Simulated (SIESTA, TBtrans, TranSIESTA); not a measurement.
# CO in line between two Bi chains: electron transport

Aim: how much does the transmission of CO in line between two Bi chains hang on the level of theory, and what does each level cost? The current runs along the third cell vector; the first and last atoms are layers of the leads.

Calculated with SIESTA 5.4.2, TranSIESTA 5.4.2 and TBtrans 5.4.2; PBE, numerical atomic orbitals (DZP), PseudoDojo norm-conserving files converted to PSML; other levels are named step by step, in the first sound run; inputs show where later runs differ.

## 1. The starting structure

The cell holds 12 atoms: 10 Bi, 1 C and 1 O. Cell: a = 9.000 Å, b = 9.000 Å, c = 31.235 Å, α = 90.0°, β = 90.0°, γ = 90.0°. Regions: left electrode layer, 3 atoms (3 Bi); scattering region, 6 atoms (4 Bi, 1 C and 1 O); right electrode layer, 3 atoms (3 Bi). Vacuum lies along a and b. The structure's axis is c.

Coordinates:

```cif
data_structure
_symmetry_space_group_name_H-M 'P 1'
_symmetry_Int_Tables_number 1
_cell_length_a 9.0000
_cell_length_b 9.0000
_cell_length_c 31.2345
_cell_angle_alpha 90.000
_cell_angle_beta 90.000
_cell_angle_gamma 90.000
_cell_volume 2529.99
loop_
_atom_site_label
_atom_site_type_symbol
_atom_site_fract_x
_atom_site_fract_y
_atom_site_fract_z
_atom_site_occupancy
Bi1 Bi 0.50000 0.50000 0.04642 1
Bi2 Bi 0.50000 0.50000 0.13927 1
Bi3 Bi 0.50000 0.50000 0.23212 1
Bi4 Bi 0.50000 0.50000 0.32496 1
Bi5 Bi 0.50000 0.50000 0.41781 1
C6 C 0.50000 0.50000 0.48319 1
O7 O 0.50000 0.50000 0.52033 1
Bi8 Bi 0.50000 0.50000 0.58219 1
Bi9 Bi 0.50000 0.50000 0.67504 1
Bi10 Bi 0.50000 0.50000 0.76788 1
Bi11 Bi 0.50000 0.50000 0.86073 1
Bi12 Bi 0.50000 0.50000 0.95358 1
```

## 2. The electrode

The half-infinite leads enter through self-energies, which come from the Hamiltonian of one bulk principal layer. This run also gives the lead's Fermi level, to which the junction is matched.

Contents of ELEC.fdf:

```
SystemLabel ELEC
NumberOfAtoms 3
NumberOfSpecies 3
%block ChemicalSpeciesLabel
  1 83 Bi
  2 6 C
  3 8 O
%endblock ChemicalSpeciesLabel
LatticeConstant 1.0 Ang
%block LatticeVectors
  9.000000 0.000000 0.000000
  0.000000 9.000000 0.000000
  0.000000 0.000000 8.700000
%endblock LatticeVectors
AtomicCoordinatesFormat Ang
%block AtomicCoordinatesAndAtomicSpecies
  4.500000 4.500000 1.450000 1
  4.500000 4.500000 4.350000 1
  4.500000 4.500000 7.250000 1
%endblock AtomicCoordinatesAndAtomicSpecies
XC.Functional GGA
XC.Authors PBE
PAO.BasisSize DZP
PAO.EnergyShift 0.01 Ry
PAO.SplitNorm 0.15
Mesh.Cutoff 300 Ry
ElectronicTemperature 300 K
Spin non-polarized
MaxSCFIterations 200
SCF.MustConverge true
SCF.DM.Tolerance 0.0001
SCF.H.Tolerance 0.001 eV
SCF.Mixer.Method Pulay
SCF.Mixer.Weight 0.1
SCF.Mixer.History 10
WriteMullikenPop 1
%block kgrid.MonkhorstPack
  1 0 0 0.0
  0 1 0 0.0
  0 0 36 0.0
%endblock kgrid.MonkhorstPack
Diag.ParallelOverK true
TS.HS.Save true
TS.DE.Save true
```

On the command line:

```sh
> OMP_NUM_THREADS=1 mpirun -n 2 siesta ELEC.fdf > dzp.lead.out
```

Log:

```text
[set-up: chosen lines alone; mixer, timer, moment and ruler lines and repeats of a warning are left out throughout]
                           *  WELCOME TO SIESTA  *
reinit: Reading from file ELEC.fdf
reinit: System Label: ELEC
Semicore shell(s) with 10 electrons included in the valence for Bi
%block PAO.Basis                 # Define Basis set
# WARNING: This information might be incomplete!
Bi                    4                    # Species label, number of l-shells
 n=6   0   2                         # n, l, Nzeta
   5.149      3.703
   1.000      1.000
 n=6   1   2                         # n, l, Nzeta
   7.025      5.165
   1.000      1.000
 n=5   2   1                         # n, l, Nzeta
   3.455
   1.000
 n=6   2   1                         # n, l, Nzeta
   7.025
   1.000
C                     2                    # Species label, number of l-shells
 n=2   0   2                         # n, l, Nzeta
   4.484      3.048
   1.000      1.000
 n=2   1   2 P   1                   # n, l, Nzeta, Polarization, NzetaPol
   5.436      3.692
   1.000      1.000
O                     2                    # Species label, number of l-shells
 n=2   0   2                         # n, l, Nzeta
   3.532      2.299
   1.000      1.000
 n=2   1   2 P   1                   # n, l, Nzeta, Polarization, NzetaPol
   4.300      2.782
   1.000      1.000
%endblock PAO.Basis
siesta: System type = chain
initatomlists: Number of atoms, orbitals, and projectors:      3    54    54
redata: Spin configuration                          = none
redata: Mesh Cutoff                                 =   300.0000 Ry
redata: Max. number of SCF Iter                     =      200
Total number of electrons:    45.000000
siesta: k-grid: Number of k-points = 19
Attempting to read DM from file... Failed...
InitMesh: MESH = 96 x 96 x 96 = 884736
InitMesh: Mesh cutoff (required, used) =   300.000   314.456 Ry
[...]
iscf     Eharris(eV)        E_KS(eV)     FreeEng(eV)     dDmax    Ef(eV) dHmax(eV)
   scf:    1    -6694.030230    -6690.464795    -6690.470389  0.556142 -3.393811  3.297494
   scf:    2    -6690.617899    -6690.542220    -6690.548029  0.022308 -3.490520  2.825766
   scf:    3    -6690.924713    -6690.766903    -6690.772632  0.136041 -4.088709  0.116356
   scf:    4    -6690.766216    -6690.766582    -6690.772381  0.004092 -4.117350  0.179596
   scf:    5    -6690.768762    -6690.767739    -6690.773487  0.010478 -4.026528  0.018495
   scf:    6    -6690.767754    -6690.767752    -6690.773483  0.001850 -4.035967  0.022778
   scf:    7    -6690.767772    -6690.767763    -6690.773496  0.000744 -4.031185  0.001374
mix: Pulay -- inversion failed, > SVD [rank/size] 4 / 6
   scf:    8    -6690.767763    -6690.767763    -6690.773496  0.000035 -4.030996  0.000535
SCF Convergence by DM+H criterion
max |DM_out - DM_in|         :     0.0000345508
max |H_out - H_in|      (eV) :     0.0005345298
SCF cycle converged after 8 iterations
[...]
siesta: E_KS(eV) =            -6690.7678
[...]
Max    0.000000    constrained
[...]
siesta: Final energy (eV):
siesta:  Band Struct. =    -928.324698
siesta:       Kinetic =    3190.278934
siesta:       Hartree =    4118.947631
siesta:         Edftu =       0.000000
siesta:       Eso     =       0.000000
siesta:    Ext. field =       0.000000
siesta:         Exch. =   -1656.347046
siesta:         Corr. =    -108.314214
siesta:     Bulk bias =       0.000000
siesta:   Exch.-corr. =   -1764.661261
siesta:  Ion-electron =  -11339.373034
siesta:       Ion-ion =    -895.960033
siesta:       Ekinion =       0.000000
siesta: D3 dispersion =       0.000000
siesta:         Total =   -6690.767763
siesta:         Fermi =      -4.030996
[...]
WARNING: BASIS_ENTHALPY and BASIS_HARRIS_ENTHALPY files are deprecated. They will be removed in future releases.
[...]
Mulliken Atomic Populations:
Atom #   charge [q] valence [e]  Species
     1     0.000000   15.000000  Bi
     2     0.000000   15.000000  Bi
     3    -0.000000   15.000000  Bi
--------------------
 Total    -0.000000
[...]
Job completed
Job completed
```

Elapsed: 11 s, on 2 MPI ranks of Arm Neoverse N1, shared host; peak memory 0.48 GiB.

Numbers from this step:

| Property | Result |
| --- | --- |
| free energy | -6690.7735 eV |
| Fermi energy | -4.031 eV |
| orbitals | 54 |
| largest coupling past the next principal layer | 0 eV |

SIESTA lists orbital radii in bohr. The longest on the lead's atoms, 7.03 bohr, is 3.72 Å, so two such orbitals overlap up to 7.43 Å; the nearest atoms of layers two apart are 11.60 Å apart. The projectors of the pseudopotentials let the Hamiltonian reach a little farther than the overlap.

The open system couples each principal layer to its neighbours alone. The stored Hamiltonian has no element past the next layer.

## 3. Self-consistent junction, 0 V, case PBE, DZP

This step: PBE, numerical atomic orbitals (DZP), PseudoDojo norm-conserving files converted to PSML; open system by non-equilibrium Green functions (TranSIESTA 5.4.2).

The scattering region is made self-consistent with the leads attached; the density comes from a contour in the complex plane, and the charge is free to flow in or out.

Contents of DEV.fdf:

```
SystemLabel DEV
NumberOfAtoms 12
NumberOfSpecies 3
%block ChemicalSpeciesLabel
  1 83 Bi
  2 6 C
  3 8 O
%endblock ChemicalSpeciesLabel
LatticeConstant 1.0 Ang
%block LatticeVectors
  9.000000 0.000000 0.000000
  0.000000 9.000000 0.000000
  0.000000 0.000000 31.234500
%endblock LatticeVectors
AtomicCoordinatesFormat Ang
%block AtomicCoordinatesAndAtomicSpecies
  4.500000 4.500000 1.450000 1
  4.500000 4.500000 4.350000 1
  4.500000 4.500000 7.250000 1
  4.500000 4.500000 10.150000 1
  4.500000 4.500000 13.050000 1
  4.500000 4.500000 15.092300 2
  4.500000 4.500000 16.252300 3
  4.500000 4.500000 18.184500 1
  4.500000 4.500000 21.084500 1
  4.500000 4.500000 23.984500 1
  4.500000 4.500000 26.884500 1
  4.500000 4.500000 29.784500 1
%endblock AtomicCoordinatesAndAtomicSpecies
XC.Functional GGA
XC.Authors PBE
PAO.BasisSize DZP
PAO.EnergyShift 0.01 Ry
PAO.SplitNorm 0.15
Mesh.Cutoff 300 Ry
ElectronicTemperature 300 K
Spin non-polarized
MaxSCFIterations 200
SCF.MustConverge true
SCF.DM.Tolerance 0.002
SCF.H.Tolerance 0.03 eV
TS.SCF.DM.Tolerance 0.0001
TS.SCF.H.Tolerance 2.205e-04 Ry
SCF.Mixer.Method Pulay
SCF.Mixer.Weight 0.1
SCF.Mixer.History 10
WriteMullikenPop 1
%block kgrid.MonkhorstPack
  1 0 0 0.0
  0 1 0 0.0
  0 0 5 0.0
%endblock kgrid.MonkhorstPack
%block TS.Elecs
  Left
  Right
%endblock TS.Elecs
%block TS.Elec.Left
  HS ELEC.TSHS
  DM-init bulk
  chemical-potential Left
  semi-inf-direction -A3
  electrode-position 1
  bulk true
  Eta 0.0001 eV
  Out-of-core true
  tbt.Out-of-core false
%endblock TS.Elec.Left
%block TS.Elec.Right
  HS ELEC.TSHS
  DM-init bulk
  chemical-potential Right
  semi-inf-direction +A3
  electrode-position end -1
  bulk true
  Eta 0.0001 eV
  Out-of-core true
  tbt.Out-of-core false
%endblock TS.Elec.Right
%block TS.ChemPots
  Left
  Right
%endblock TS.ChemPots
%block TS.ChemPot.Left
  mu V/2
  contour.eq
    begin
      C-Left
      T-Left
    end
%endblock TS.ChemPot.Left
%block TS.Contour.C-Left
  part circle
  from -50.0 eV + V/2 to -10 kT + V/2
  points 25
  method g-legendre
%endblock TS.Contour.C-Left
%block TS.Contour.T-Left
  part tail
  from prev to inf
  points 10
  method g-fermi
%endblock TS.Contour.T-Left
%block TS.ChemPot.Right
  mu -V/2
  contour.eq
    begin
      C-Right
      T-Right
    end
%endblock TS.ChemPot.Right
%block TS.Contour.C-Right
  part circle
  from -50.0 eV - V/2 to -10 kT - V/2
  points 25
  method g-legendre
%endblock TS.Contour.C-Right
%block TS.Contour.T-Right
  part tail
  from prev to inf
  points 10
  method g-fermi
%endblock TS.Contour.T-Right
TS.Elecs.Neglect.Principal true
TS.Contours.Eq.Pole 2.5 eV
%block TS.Contours.nEq
  neq
%endblock TS.Contours.nEq
%block TS.Contour.nEq.neq
  part line
  from -|V|/2 - 5 kT to |V|/2 + 5 kT
  delta 0.02 eV
  method mid-rule
%endblock TS.Contour.nEq.neq
SaveElectrostaticPotential true
DM.UseSaveDM true
SolutionMethod transiesta
TS.Voltage 0 eV
TS.SCF.dQ.Converge false
TS.Contours.nEq.Eta 0.005 eV
```

On the command line:

```sh
> OMP_NUM_THREADS=1 mpirun -n 2 siesta DEV.fdf > dzp.scf0.out
```

Log:

```text
[set-up: chosen lines alone; mixer, timer, moment and ruler lines and repeats of a warning are left out throughout]
                           *  WELCOME TO SIESTA  *
reinit: Reading from file DEV.fdf
reinit: System Label: DEV
Semicore shell(s) with 10 electrons included in the valence for Bi
# WARNING: This information might be incomplete!
siesta: System type = chain
initatomlists: Number of atoms, orbitals, and projectors:     12   206   201
redata: Spin configuration                          = none
redata: Mesh Cutoff                                 =   300.0000 Ry
redata: Max. number of SCF Iter                     =      200
Total number of electrons:   160.000000
siesta: k-grid: Number of k-points = 3
ts: Voltage                                         =    0.0000 Volts
ts: Electronic temperature                          =  300.000000 K
ts: Solution method                                 =    BTD
ts:           >> Electrodes <<
ts: >> Left
ts:   Semi-infinite direction for electrode         = negative wrt. E3
ts:   Chemical shift                                =    0.000000 eV
ts:   Electronic temperature                        =  300.000000 K
ts:   Bulk H, S in electrode region                 =    T
ts: >> Right
ts:   Semi-infinite direction for electrode         = positive wrt. E3
ts:   Chemical shift                                =    0.000000 eV
ts:   Electronic temperature                        =  300.000000 K
ts:   Bulk H, S in electrode region                 =    T
ts:            >> Residual contour <<
ts:    Number of poles                              =   16
ts:          >> Equilibrium contour <<
 Left principal cell is perfect!
 Right principal cell is perfect!
Attempting to read DM, EDM from TSDE file... Failed...
Attempting to read DM from file... Failed...
transiesta: Initialization run using siesta
InitMesh: MESH = 96 x 96 x 360 = 3317760
InitMesh: Mesh cutoff (required, used) =   300.000   314.456 Ry
[...]
iscf     Eharris(eV)        E_KS(eV)     FreeEng(eV)     dDmax    Ef(eV) dHmax(eV)
   scf:    1   -22909.430872   -22907.386575   -22907.389926  1.026851 -3.345763  6.870171
   scf:    2   -22909.947267   -22909.252873   -22909.257779  0.150987 -3.460436  4.803133
   scf:    3   -22908.904390   -22909.506193   -22909.512011  0.096373 -3.554249  4.060789
   scf:    4   -22910.005272   -22909.993345   -22910.000124  0.070414 -3.647493  2.591978
   scf:    5   -22910.428051   -22910.292711   -22910.304205  0.092530 -3.919814  1.918250
   scf:    6   -22910.428527   -22910.371566   -22910.388169  0.026314 -4.037074  0.921818
   scf:    7   -22910.412870   -22910.405071   -22910.425268  0.026437 -4.107334  0.236256
   scf:    8   -22910.407100   -22910.407289   -22910.428417  0.007577 -4.115782  0.101615
   scf:    9   -22910.408908   -22910.408214   -22910.429229  0.001712 -4.112557  0.045661
   scf:   10   -22910.409273   -22910.408882   -22910.429978  0.002243 -4.105676  0.053256
   scf:   11   -22910.409384   -22910.409141   -22910.430035  0.000794 -4.100478  0.043166
   scf:   12   -22910.409246   -22910.409204   -22910.430103  0.000810 -4.096383  0.009128
SCF Convergence by DM+H criterion
max |DM_out - DM_in|         :     0.0008097010
max |H_out - H_in|      (eV) :     0.0091278849
SCF cycle converged after 12 iterations
[...]
*  WELCOME TO TRANSIESTA  *
[...]
transiesta: Initializing bulk DM in electrodes.
[...]
transiesta: Charge distribution, target =    160.00000
Total charge                  [Q]  :    160.02566
Device                        [D]  :     68.98752
Left                          [E1] :    44.11515
Left                 / device [C1] :     0.98392
Right                         [E2] :    44.11515
Right                / device [C2] :     0.93908
Other                         [O]  :      0.88485
Excess charge                [dQ]  :  2.56617E-02
ts-q:         D        E1        C1        E2        C2         dQ
ts-q:    69.210    44.115     0.989    44.115     0.936  0.250E+00
[...]
iscf     Eharris(eV)        E_KS(eV)     FreeEng(eV)     dDmax    Ef(eV) dHmax(eV)
ts-scf:    1   -26801.462038   -26800.824458   -26800.824458  0.079660 -4.096383  1.535163
ts-q:    68.652    44.115     0.940    44.115     0.898 -0.395E+00
ts-scf:    2   -26792.593725   -26797.221597   -26797.221597  0.068921 -4.096383  2.193729
ts-q:    69.000    44.115     0.969    44.115     0.914 -0.231E-02
ts-scf:    3   -26801.408025   -26799.386121   -26799.386121  0.046657 -4.096383  0.268761
ts-q:    68.996    44.115     0.963    44.115     0.918 -0.805E-02
ts-scf:    4   -26799.298127   -26799.343884   -26799.343884  0.005926 -4.096383  0.175469
ts-q:    68.998    44.115     0.963    44.115     0.918 -0.597E-02
ts-scf:    5   -26799.320024   -26799.332186   -26799.332186  0.004326 -4.096383  0.149358
ts-q:    68.995    44.115     0.955    44.115     0.922 -0.126E-01
ts-scf:    6   -26799.097172   -26799.215442   -26799.215442  0.009468 -4.096383  0.087717
ts-q:    68.996    44.115     0.956    44.115     0.924 -0.973E-02
ts-scf:    7   -26799.218710   -26799.216979   -26799.216979  0.007405 -4.096383  0.033857
ts-q:    68.996    44.115     0.956    44.115     0.923 -0.967E-02
ts-scf:    8   -26799.220305   -26799.218650   -26799.218650  0.000948 -4.096383  0.020600
ts-q:    68.997    44.115     0.958    44.115     0.923 -0.692E-02
ts-scf:    9   -26799.277501   -26799.247922   -26799.247922  0.001887 -4.096383  0.015120
ts-q:    68.995    44.115     0.957    44.115     0.923 -0.987E-02
ts-scf:   10   -26799.205385   -26799.226851   -26799.226851  0.001002 -4.096383  0.007386
ts-q:    68.996    44.115     0.957    44.115     0.923 -0.907E-02
ts-scf:   11   -26799.242283   -26799.234517   -26799.234517  0.000290 -4.096383  0.001441
ts-q:    68.996    44.115     0.957    44.115     0.923 -0.912E-02
ts-scf:   12   -26799.235632   -26799.235078   -26799.235078  0.000140 -4.096383  0.002094
ts-q:    68.996    44.115     0.957    44.115     0.923 -0.922E-02
ts-scf:   13   -26799.232854   -26799.233972   -26799.233972  0.000089 -4.096383  0.000348
SCF Convergence by DM+H criterion
max |DM_out - DM_in|         :     0.0000887675
max |H_out - H_in|      (eV) :     0.0003475869
     Q(TS) - Q(dev)          :    -0.0092224560
SCF cycle converged after 13 iterations
[...]
siesta: E_KS(eV) =           -22910.1885
[...]
Max    7.873901    constrained
[...]
Max    7.873901    constrained
[...]
transiesta: Charge distribution, target =    160.00000
Total charge                  [Q]  :    159.99078
Device                        [D]  :     68.99567
Left                          [E1] :    44.11515
Left                 / device [C1] :     0.95719
Right                         [E2] :    44.11515
Right                / device [C2] :     0.92277
Other                         [O]  :      0.88485
Excess charge                [dQ]  : -9.22246E-03
[...]
siesta: Final energy (eV):
siesta:  Band Struct. =   -3268.635078
siesta:       Kinetic =   11057.416519
siesta:       Hartree =   14584.563778
siesta:         Edftu =       0.000000
siesta:       Eso     =       0.000000
siesta:    Ext. field =       0.000000
siesta:         Exch. =   -5681.593761
siesta:         Corr. =    -372.990370
siesta:     Bulk bias =       0.000000
siesta:   Exch.-corr. =   -6054.584131
siesta:  Ion-electron =  -39913.523884
siesta:       Ion-ion =   -2584.060824
siesta:       Ekinion =       0.000000
siesta: D3 dispersion =       0.000000
siesta:         Total =  -22910.188542
ts:         E-dN  =       0.000000
ts:     Band Stru =   -1415.533134
ts:       Kinetic =    4680.642305
ts:      Ion-elec =  -37425.795100
ts:         Total =  -26799.233972
siesta:         Fermi =      -4.096383
siesta: Atomic forces (eV/Ang):
siesta:      1    0.000000    0.000000   -0.011684
siesta:      2    0.000000   -0.000000   -0.039497
siesta:      3   -0.000000    0.000000    0.399696
siesta:      4    0.000000    0.000000   -1.515543
siesta:      5   -0.000000    0.000000   -0.611597
siesta:      6   -0.000000    0.000000   -5.635344
siesta:      7    0.000000    0.000000   -0.624461
siesta:      8    0.000000   -0.000000    7.873901
siesta:      9   -0.000000   -0.000000    0.399670
siesta:     10    0.000000   -0.000000   -0.176908
siesta:     11    0.000000    0.000000   -0.026307
siesta:     12   -0.000000   -0.000000   -0.017386
siesta: ----------------------------------------
siesta:    Tot    0.000000    0.000000    0.014539
[...]
WARNING: BASIS_ENTHALPY and BASIS_HARRIS_ENTHALPY files are deprecated. They will be removed in future releases.
[...]
Mulliken Atomic Populations:
Atom #   charge [q] valence [e]  Species
     1     0.000000   15.000000  Bi
     2     0.000209   14.999791  Bi
     3    -0.036378   15.036378  Bi
     4    -0.000763   15.000763  Bi
     5     0.067063   14.932937  Bi
     6    -0.353224    4.353224  C
     7     0.153709    5.846291  O
     8     0.237651   14.762349  Bi
     9    -0.040085   15.040085  Bi
    10    -0.018963   15.018963  Bi
    11     0.000005   14.999995  Bi
    12    -0.000000   15.000000  Bi
--------------------
 Total     0.009222
[...]
dhscf: Vacuum level (max, mean) =    0.046456   -0.051926 eV
[...]
Job completed
Job completed
```

Wall time 72 s (2 MPI ranks); peak memory 0.86 GiB.

Numbers from this step:

| Quantity | Value |
| --- | --- |
| orbitals | 206 |
| excess charge of the open region | -0.00922 e |

The open region is not held to a fixed charge; it ends 0.0092 electron under neutrality, which is small. The largest force on an atom between the electrode layers and over 3 Å from them is 7.9 eV/Å, so this geometry lies far from its minimum at this level.

[end of part 1 of 4]

[Logs are printed without paths, hosts, clocks, repeated set-up lines and the standing remarks that a program may print on its own settings, such as how far it seeks lower states.]

[Hosts, paths, dates, database ids (printed as entryN), source tags and the programs' standing remarks are cut or masked in the printed files.]

[The hand estimate by Mott's formula is printed only where it lies within 25 % of the full integral.]
